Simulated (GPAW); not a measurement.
# Work function of 1T-CdCl2 monolayer at several levels

Aim: the work function of both faces of 1T-CdCl2 monolayer, and its spread over functionals and bases. Where a layer proves gapped, the work function hangs on where the smearing puts the Fermi level, and the band edges take its place.

Method: GPAW, PAW setups; layer in a repeated cell with vacuum, relaxation of atoms and in-plane cell, in the first sound run; inputs show where later runs differ, in GPAW 26.7.0.

### Step 1. The starting structure

The cell holds 3 atoms: 2 Cl and 1 Cd. Its edges and angles: a = 3.910 Å, b = 3.910 Å, c = 15.789 Å, α = 90.0°, β = 90.0°, γ = 120.0°. Vacuum lies along c.

### Step 2. Relaxation

Forces are removed first; all later runs use this geometry.

run.py

```python
import json
import numpy as np
from ase import Atoms
from ase.filters import FrechetCellFilter
from ase.optimize import BFGS
from gpaw import GPAW, PW

slab = Atoms(
    ['Cl', 'Cd', 'Cl'],
    positions=[
        [1.95500, 1.12872, 7.00000],
        [0.00000, 0.00000, 7.89443],
        [-0.00000, 2.25744, 8.78885]],
    cell=[[3.91, 0.0, 0.0], [-1.955, 3.38616, 0.0], [0.0, 0.0, 15.7889]],
    pbc=[True, True, True])

slab.calc = GPAW(mode=PW(600), xc='PBE', kpts={'size': (9, 9, 1), 'gamma': True},
                 occupations={'name': 'fermi-dirac', 'width': 0.05}, nbands='160%',
                 convergence={'density': 1e-05}, maxiter=200,
                 symmetry={'tolerance': 1e-3}, txt='slab.txt')
result = {}
# The in-plane cell is free; stress needs a cell that repeats along all three vectors
path = []
opt = BFGS(FrechetCellFilter(slab, mask=[1, 1, 0, 0, 0, 1]), maxstep=0.2)
opt.attach(lambda: path.append((slab.get_potential_energy(), slab.positions.tolist(), slab.get_forces().tolist())))
result['relaxed'] = bool(opt.run(fmax=0.02, steps=45))
result['path'] = path
result['cell'] = slab.cell.tolist()
print('in-plane lattice', slab.cell.cellpar().round(4)[[0, 1, 5]])
energy = slab.get_potential_energy()
fermi = slab.calc.get_fermi_level()
v = slab.calc.get_electrostatic_potential().mean((0, 1)) - fermi
n = slab.calc.get_pseudo_density().mean((0, 1))
L = slab.cell[2, 2]
z = np.arange(len(v)) * L / len(v)
low, high = slab.positions[:, 2].min(), slab.positions[:, 2].max()
below, above = np.interp([low - 4.8, high + 4.8], z, v)
slopes = [np.interp(x, z, np.gradient(v, z)) for x in (low - 4.8, high + 4.8)]
eps = np.array([[slab.calc.get_eigenvalues(k, s) for k in range(len(slab.calc.get_ibz_k_points()))]
                for s in range(slab.calc.get_number_of_spins())]) - fermi
top, bottom = eps[eps < 0].max(), eps[eps > 0].min()
dipole = slab.get_dipole_moment()[2]
print(f'energy {energy:.4f} eV, Fermi level {fermi:.4f} eV, dipole {dipole:.5f} e A')
print(f'potential 4.8 A off the faces, from the Fermi level: lower {below:.4f} eV, upper {above:.4f} eV')
print(f'slope of the potential there: lower {slopes[0]:.5f}, upper {slopes[1]:.5f} eV/A')
print(f'nearest levels on the mesh: {top:.4f} and {bottom:.4f} eV')
print('magnetic moment', round(slab.get_magnetic_moment(), 3))
result.update(energy=energy, fermi=fermi, dipole=dipole, below=below, above=above, slopes=slopes, edges=[top, bottom],
              z=z.tolist(), v=v.tolist(), n=n.tolist(), positions=slab.positions.tolist(),
              forces=slab.get_forces(apply_constraint=False).tolist(), moments=slab.get_magnetic_moments().tolist())
json.dump(result, open('result.json', 'w'))
```

Command:

```sh
> OMP_NUM_THREADS=1 OPENBLAS_NUM_THREADS=1 python run.py
```

The log of the run:

```text
Step          Energy          fmax
BFGS:    0       -5.892117        3.969153
BFGS:    1       -6.634639        2.916591
BFGS:    2       -7.494414        1.147809
BFGS:    3       -7.607204        0.628132
BFGS:    4       -7.636478        0.491552
BFGS:    5       -7.657203        0.608174
BFGS:    6       -7.701400        0.716377
BFGS:    7       -7.759981        0.685135
BFGS:    8       -7.817105        0.450596
BFGS:    9       -7.849329        0.144930
BFGS:   10       -7.853020        0.009534
in-plane lattice [  3.8914   3.8914 120.    ]
energy -7.8530 eV, Fermi level -3.5034 eV, dipole -0.00053 e A
potential 4.8 A off the faces, from the Fermi level: lower 6.8390 eV, upper 6.8405 eV
slope of the potential there: lower -0.00045, upper -0.00043 eV/A
nearest levels on the mesh: -1.1832 and 2.7186 eV
magnetic moment 0.0
```

Elapsed: 5.1 min, on 1 thread of Arm Neoverse V2, shared host; peak memory 0.34 GiB.

This step gave:

| Quantity | Value |
| --- | --- |
| dipole along the normal | -5.27e-4 e·Å |
| levels nearest the Fermi level on the mesh | -1.183, 2.719 eV from the Fermi level |

The electrostatic potential energy of an electron (without an applied field's), less the Fermi level, planar mean by z:

```tsv
z (Å)	electrostatic potential energy of an electron (without an applied field's), less the Fermi level, planar mean (eV)
0.0	6.84
0.5	6.84
1.0	6.84
1.5	6.84
2.0	6.84
2.5	6.84
3.0	6.84
3.5	6.84
4.0	6.83
4.5	6.79
5.0	6.57
5.5	5.39
6.0	-0.513
6.5	-10.1
7.0	-2.29
7.5	-5.74
8.0	-9.93
8.5	-2.74
9.0	-5.25
9.5	-7.81
10.0	3.08
10.5	6.13
11.0	6.71
11.5	6.82
12.0	6.84
12.5	6.84
13.0	6.84
13.5	6.84
14.0	6.84
14.5	6.84
15.0	6.84
15.5	6.84
```

Table of pseudo valence density, planar mean by z:

```tsv
z (Å)	pseudo valence density, planar mean (e/Å³)
0.00	0
0.53	0
1.05	0
1.58	0
2.11	9.8e-7
2.63	6.4e-6
3.16	3.5e-5
3.68	2.0e-4
4.39	0.00208
4.91	0.0123
5.44	0.0733
5.96	0.297
6.49	0.352
7.02	0.377
7.54	0.574
8.07	0.802
8.60	0.367
9.12	0.393
9.65	0.356
10.18	0.127
10.70	0.0225
11.23	0.00375
11.93	3.6e-4
12.46	6.3e-5
12.98	1.1e-5
13.51	2.1e-6
14.03	0
14.56	0
15.09	0
15.61	0
```

The relaxation lowered the energy of the cell by 1.96 eV (energies extrapolated to zero smearing; the optimiser's log prints free energies). The largest force left on a free atom is 0.0068 eV/Å.

### Step 3. Plane waves, PBE

The work function is the vacuum plateau of the electrostatic potential less the Fermi level; a dipole layer lets the two faces have plateaus of their own.

This step: GPAW, PAW setups; slab in vacuum (GPAW 26.7.0).

The cell differs from the one that the last finished run ended in (c 15.789 → 16.883 Å).

run.py, as its differences from that of step 2:

```diff
@@ -3,4 +3,2 @@
 from ase import Atoms
-from ase.filters import FrechetCellFilter
-from ase.optimize import BFGS
 from gpaw import GPAW, PW
@@ -10,21 +8,14 @@
     positions=[
-        [1.95500, 1.12872, 7.00000],
-        [0.00000, 0.00000, 7.89443],
-        [-0.00000, 2.25744, 8.78885]],
-    cell=[[3.91, 0.0, 0.0], [-1.955, 3.38616, 0.0], [0.0, 0.0, 15.7889]],
-    pbc=[True, True, True])
+        [1.94569, 1.12334, 7.00000],
+        [-0.00000, 0.00000, 8.44155],
+        [-0.00000, 2.24669, 9.88309]],
+    cell=[[3.89137, 0.0, 0.0], [-1.94569, 3.37003, 0.0], [0.0, 0.0, 16.8831]],
+    pbc=[True, True, False])
 
-slab.calc = GPAW(mode=PW(600), xc='PBE', kpts={'size': (9, 9, 1), 'gamma': True},
+slab.calc = GPAW(mode=PW(400), xc='PBE', kpts={'size': (9, 9, 1), 'gamma': True},
                  occupations={'name': 'fermi-dirac', 'width': 0.05}, nbands='160%',
                  convergence={'density': 1e-05}, maxiter=200,
+                 poissonsolver={'dipolelayer': 'xy'},
                  symmetry={'tolerance': 1e-3}, txt='slab.txt')
 result = {}
-# The in-plane cell is free; stress needs a cell that repeats along all three vectors
-path = []
-opt = BFGS(FrechetCellFilter(slab, mask=[1, 1, 0, 0, 0, 1]), maxstep=0.2)
-opt.attach(lambda: path.append((slab.get_potential_energy(), slab.positions.tolist(), slab.get_forces().tolist())))
-result['relaxed'] = bool(opt.run(fmax=0.02, steps=45))
-result['path'] = path
-result['cell'] = slab.cell.tolist()
-print('in-plane lattice', slab.cell.cellpar().round(4)[[0, 1, 5]])
 energy = slab.get_potential_energy()
```

The log of the run:

```text
energy -7.6898 eV, Fermi level -2.6700 eV, dipole -0.00016 e A
potential 4.8 A off the faces, from the Fermi level: lower 5.7904 eV, upper 5.7915 eV
slope of the potential there: lower -0.00003, upper 0.00003 eV/A
nearest levels on the mesh: -2.2318 and 1.6671 eV
magnetic moment 0.0
```

Run time: 14 s. Hardware: 1 thread; peak memory 0.18 GiB.

Numbers from this step:

| Item | Value |
| --- | --- |
| dipole along the normal | -1.57e-4 e·Å |
| levels nearest the Fermi level on the mesh | -2.232, 1.667 eV from the Fermi level |
| upper work function | 5.791 eV |
| lower work function | 5.790 eV |
| upper ionisation energy | 8.023 eV |

Table of electrostatic potential energy of an electron (without an applied field's), less the Fermi level, planar mean by z:

```tsv
z (Å)	electrostatic potential energy of an electron (without an applied field's), less the Fermi level, planar mean (eV)
0	5.79
1	5.79
2	5.79
3	5.79
4	5.79
5	5.75
6	4.56
7	-11.0
8	-6.01
9	-4.35
10	-9.79
11	4.96
12	5.76
13	5.79
14	5.79
15	5.79
16	5.79
```

The pseudo valence density, planar mean by z:

```tsv
z (Å)	pseudo valence density, planar mean (e/Å³)
3	3.9e-6
4	9.4e-5
5	0.00274
6	0.0809
7	0.352
8	0.485
9	0.419
10	0.352
11	0.0534
12	0.00182
13	6.8e-5
```

The layer is gapped, so the Fermi level lies somewhere inside the gap, set by smearing and numerics, and these work functions are no property of the material; the band edges below the vacuum level are. The potential is flat to 2.9e-5 eV/Å where it is read, so the vacuum is wide enough.

### Step 4. OptPBE vdW: xc = "optPBE-vdW"

The same geometry under optPBE-vdW, to see how far the functional moves the levels against the vacuum (the van der Waals functionals take revPBE setups).

run.py, as its differences from that of step 3:

```diff
@@ -14,3 +14,3 @@
 
-slab.calc = GPAW(mode=PW(400), xc='PBE', kpts={'size': (9, 9, 1), 'gamma': True},
+slab.calc = GPAW(mode=PW(400), xc='optPBE-vdW', kpts={'size': (9, 9, 1), 'gamma': True},
                  occupations={'name': 'fermi-dirac', 'width': 0.05}, nbands='160%',
```

The log of the run:

```text
energy -33.9559 eV, Fermi level -2.7600 eV, dipole -0.00016 e A
potential 4.8 A off the faces, from the Fermi level: lower 5.9269 eV, upper 5.9279 eV
slope of the potential there: lower -0.00004, upper 0.00004 eV/A
nearest levels on the mesh: -2.3220 and 1.5826 eV
magnetic moment 0.0
```

Run time: 21 s. Hardware: 1 thread; peak memory 0.32 GiB.

Numbers from this step:

```yaml
levels_nearest_the_fermi_level_on_the_mesh: -2.322, 1.583 eV from the Fermi level
upper_work_function: 5.928 eV
lower_work_function: 5.927 eV
upper_ionisation_energy: 8.250 eV
```

The electrostatic potential energy of an electron (without an applied field's), less the Fermi level, planar mean by z:

z (Å), electrostatic potential energy of an electron (without an applied field's), less the Fermi level, planar mean (eV) and a bar from the least value:
```
      0.0        5.9 ##############################
      0.5        5.9 ##############################
      1.0        5.9 ##############################
      1.5        5.9 ##############################
      2.0        5.9 ##############################
      2.5        5.9 ##############################
      3.0        5.9 ##############################
      3.5        5.9 ##############################
      4.0        5.9 ##############################
      4.5        5.9 ##############################
      5.0        5.9 ##############################
      5.5        5.7 ##############################
      6.0        4.6 ############################
      6.5       -0.6 ###################
      7.0      -11.0 
      7.5       -3.8 #############
      8.0       -6.1 #########
      8.5      -11.3 
      9.0       -4.4 ############
      9.5       -5.4 ##########
     10.0       -9.8 ###
     10.5        1.4 ######################
     11.0        5.0 ############################
     11.5        5.8 ##############################
     12.0        5.9 ##############################
     12.5        5.9 ##############################
     13.0        5.9 ##############################
     13.5        5.9 ##############################
     14.0        5.9 ##############################
     14.5        5.9 ##############################
     15.0        5.9 ##############################
     15.5        5.9 ##############################
     16.0        5.9 ##############################
     16.5        5.9 ##############################
```

Pseudo valence density, planar mean against z:

```tsv
z (Å)	pseudo valence density, planar mean (e/Å³)
0.00	0
0.63	0
1.06	0
1.69	0
2.32	0
2.95	4.3e-6
3.38	1.6e-5
4.01	1.2e-4
4.64	9.1e-4
5.28	0.00694
5.70	0.0284
6.33	0.204
6.96	0.346
7.39	0.404
8.02	0.495
8.65	0.757
9.29	0.372
9.71	0.385
10.34	0.311
10.97	0.0572
11.40	0.0140
12.03	0.00177
12.66	2.4e-4
13.30	3.0e-5
13.72	7.5e-6
14.35	1.4e-6
14.98	0
15.62	0
16.04	0
16.67	0
```

Force by atom:

```tsv
atom	x (eV/Å)	y (eV/Å)	z (eV/Å)	size
Cl1	0.000	0.000	-0.176	0.176
Cd2	0.000	0.000	0.000	0.000
Cl3	0.000	0.000	0.176	0.176
```

The highest filled level lies 2.32 eV under the Fermi level, so the ionisation energy from the upper face is 5.928 + 2.32 = 8.250 eV, against 8.023 eV in the base run.

### Step 5. Self-consistent run: xc = "revPBE"

The same geometry under revPBE, to see how far the functional moves the levels against the vacuum.

run.py, as its differences from that of step 4:

```diff
@@ -14,3 +14,3 @@
 
-slab.calc = GPAW(mode=PW(400), xc='optPBE-vdW', kpts={'size': (9, 9, 1), 'gamma': True},
+slab.calc = GPAW(mode=PW(400), xc='revPBE', kpts={'size': (9, 9, 1), 'gamma': True},
                  occupations={'name': 'fermi-dirac', 'width': 0.05}, nbands='160%',
```

The log of the run:

```text
energy -6.9951 eV, Fermi level -2.5747 eV, dipole -0.00016 e A
potential 4.8 A off the faces, from the Fermi level: lower 5.6946 eV, upper 5.6957 eV
slope of the potential there: lower -0.00003, upper 0.00003 eV/A
nearest levels on the mesh: -2.2558 and 1.7659 eV
magnetic moment 0.0
```

Wall time 15 s (1 thread); peak memory 0.18 GiB.

This step gave:

* levels nearest the Fermi level on the mesh: -2.256, 1.766 eV from the Fermi level
* upper work function: 5.696 eV
* lower work function: 5.695 eV
* upper ionisation energy: 7.951 eV

The electrostatic potential energy of an electron (without an applied field's), less the Fermi level, planar mean by z:

```tsv
z (Å)	electrostatic potential energy of an electron (without an applied field's), less the Fermi level, planar mean (eV)
0.0	5.70
0.5	5.69
1.0	5.69
1.5	5.69
2.0	5.69
2.5	5.69
3.0	5.69
3.5	5.69
4.0	5.69
4.5	5.69
5.0	5.65
5.5	5.47
6.0	4.47
6.5	-0.692
7.0	-11.1
7.5	-3.85
8.0	-6.12
8.5	-11.3
9.0	-4.46
9.5	-5.49
10.0	-9.88
10.5	1.27
11.0	4.87
11.5	5.54
12.0	5.67
12.5	5.69
13.0	5.69
13.5	5.70
14.0	5.70
14.5	5.70
15.0	5.70
15.5	5.70
16.0	5.70
16.5	5.70
```

The highest filled level lies 2.26 eV under the Fermi level, so the ionisation energy from the upper face is 5.696 + 2.26 = 7.951 eV, against 8.023 eV in the base run.

### Step 6. Self-consistent run: xc = "LDA"

The same geometry under LDA, to see how far the functional moves the levels against the vacuum.

run.py, as its differences from that of step 5:

```diff
@@ -14,3 +14,3 @@
 
-slab.calc = GPAW(mode=PW(400), xc='revPBE', kpts={'size': (9, 9, 1), 'gamma': True},
+slab.calc = GPAW(mode=PW(400), xc='LDA', kpts={'size': (9, 9, 1), 'gamma': True},
                  occupations={'name': 'fermi-dirac', 'width': 0.05}, nbands='160%',
```

The log of the run:

```text
energy -9.0957 eV, Fermi level -2.9302 eV, dipole -0.00016 e A
potential 4.8 A off the faces, from the Fermi level: lower 6.0341 eV, upper 6.0351 eV
slope of the potential there: lower -0.00003, upper 0.00003 eV/A
nearest levels on the mesh: -2.1576 and 1.4787 eV
magnetic moment 0.0
```

Wall time 14 s (1 thread); peak memory 0.18 GiB.

This step gave:

| Item | Value |
| --- | --- |
| dipole along the normal | -1.56e-4 e·Å |
| levels nearest the Fermi level on the mesh | -2.158, 1.479 eV from the Fermi level |
| upper work function | 6.035 eV |
| lower work function | 6.034 eV |
| upper ionisation energy | 8.193 eV |

Electrostatic potential energy of an electron (without an applied field's), less the Fermi level, planar mean against z:

z (Å), electrostatic potential energy of an electron (without an applied field's), less the Fermi level, planar mean (eV) and a bar from the least value:
```
      0.0        6.0 ##############################
      0.5        6.0 ##############################
      1.0        6.0 ##############################
      1.5        6.0 ##############################
      2.0        6.0 ##############################
      2.5        6.0 ##############################
      3.0        6.0 ##############################
      3.5        6.0 ##############################
      4.0        6.0 ##############################
      4.5        6.0 ##############################
      5.0        6.0 ##############################
      5.5        5.8 ##############################
      6.0        4.8 ############################
      6.5       -0.4 ###################
      7.0      -10.8 
      7.5       -3.4 #############
      8.0       -5.6 #########
      8.5      -10.9 
      9.0       -4.0 ############
      9.5       -5.1 ##########
     10.0       -9.5 ##
     10.5        1.6 ######################
     11.0        5.2 #############################
     11.5        5.9 ##############################
     12.0        6.0 ##############################
     12.5        6.0 ##############################
     13.0        6.0 ##############################
     13.5        6.0 ##############################
     14.0        6.0 ##############################
     14.5        6.0 ##############################
     15.0        6.0 ##############################
     15.5        6.0 ##############################
     16.0        6.0 ##############################
     16.5        6.0 ##############################
```

The highest filled level lies 2.16 eV under the Fermi level, so the ionisation energy from the upper face is 6.035 + 2.16 = 8.193 eV, against 8.023 eV in the base run.

### Step 7. Self-consistent run: xc = "vdW-DF2"

The same geometry under vdW-DF2, to see how far the functional moves the levels against the vacuum (the van der Waals functionals take revPBE setups).

run.py, as its differences from that of step 6:

```diff
@@ -14,3 +14,3 @@
 
-slab.calc = GPAW(mode=PW(400), xc='LDA', kpts={'size': (9, 9, 1), 'gamma': True},
+slab.calc = GPAW(mode=PW(400), xc='vdW-DF2', kpts={'size': (9, 9, 1), 'gamma': True},
                  occupations={'name': 'fermi-dirac', 'width': 0.05}, nbands='160%',
```

The log of the run:

```text
energy -161.6282 eV, Fermi level -2.8925 eV, dipole -0.00016 e A
potential 4.8 A off the faces, from the Fermi level: lower 6.0960 eV, upper 6.0970 eV
slope of the potential there: lower -0.00010, upper 0.00010 eV/A
nearest levels on the mesh: -2.3293 and 1.4037 eV
magnetic moment 0.0
```

The job ended after 22 s (1 thread; peak memory 0.32 GiB).

This step gave:

```
dipole along the normal                    : -1.57e-4 e·Å
levels nearest the Fermi level on the mesh : -2.329, 1.404 eV from the Fermi level
upper work function                        : 6.097 eV
lower work function                        : 6.096 eV
upper ionisation energy                    : 8.426 eV
```

The highest filled level lies 2.33 eV under the Fermi level, so the ionisation energy from the upper face is 6.097 + 2.33 = 8.426 eV, against 8.023 eV in the base run.

### Step 8. Self-consistent run: xc = "RPBE"

The same geometry under RPBE, to see how far the functional moves the levels against the vacuum.

run.py, as its differences from that of step 7:

```diff
@@ -14,3 +14,3 @@
 
-slab.calc = GPAW(mode=PW(400), xc='vdW-DF2', kpts={'size': (9, 9, 1), 'gamma': True},
+slab.calc = GPAW(mode=PW(400), xc='RPBE', kpts={'size': (9, 9, 1), 'gamma': True},
                  occupations={'name': 'fermi-dirac', 'width': 0.05}, nbands='160%',
```

The log of the run:

```text
energy -6.9449 eV, Fermi level -2.5722 eV, dipole -0.00016 e A
potential 4.8 A off the faces, from the Fermi level: lower 5.7028 eV, upper 5.7039 eV
slope of the potential there: lower -0.00003, upper 0.00003 eV/A
nearest levels on the mesh: -2.2595 and 1.7801 eV
magnetic moment 0.0
```

The job ended after 15 s (1 thread; peak memory 0.18 GiB).

This step gave:

```yaml
levels_nearest_the_fermi_level_on_the_mesh: -2.260, 1.780 eV from the Fermi level
upper_work_function: 5.704 eV
lower_work_function: 5.703 eV
upper_ionisation_energy: 7.963 eV
```

Table of electrostatic potential energy of an electron (without an applied field's), less the Fermi level, planar mean by z:

```tsv
z (Å)	electrostatic potential energy of an electron (without an applied field's), less the Fermi level, planar mean (eV)
0	5.70
1	5.70
2	5.70
3	5.70
4	5.70
5	5.66
6	4.47
7	-11.1
8	-6.16
9	-4.50
10	-9.90
11	4.87
12	5.67
13	5.70
14	5.70
15	5.70
16	5.70
```

The highest filled level lies 2.26 eV under the Fermi level, so the ionisation energy from the upper face is 5.704 + 2.26 = 7.963 eV, against 8.023 eV in the base run.

(Continued in part 2 of 2.)

[Logs are printed without paths, hosts, clocks, repeated set-up lines and the standing remarks that a program may print on its own settings, such as how far it seeks lower states.]

[Hosts, paths, dates, database ids (printed as entryN), source tags and the programs' standing remarks are cut or masked in the printed files.]
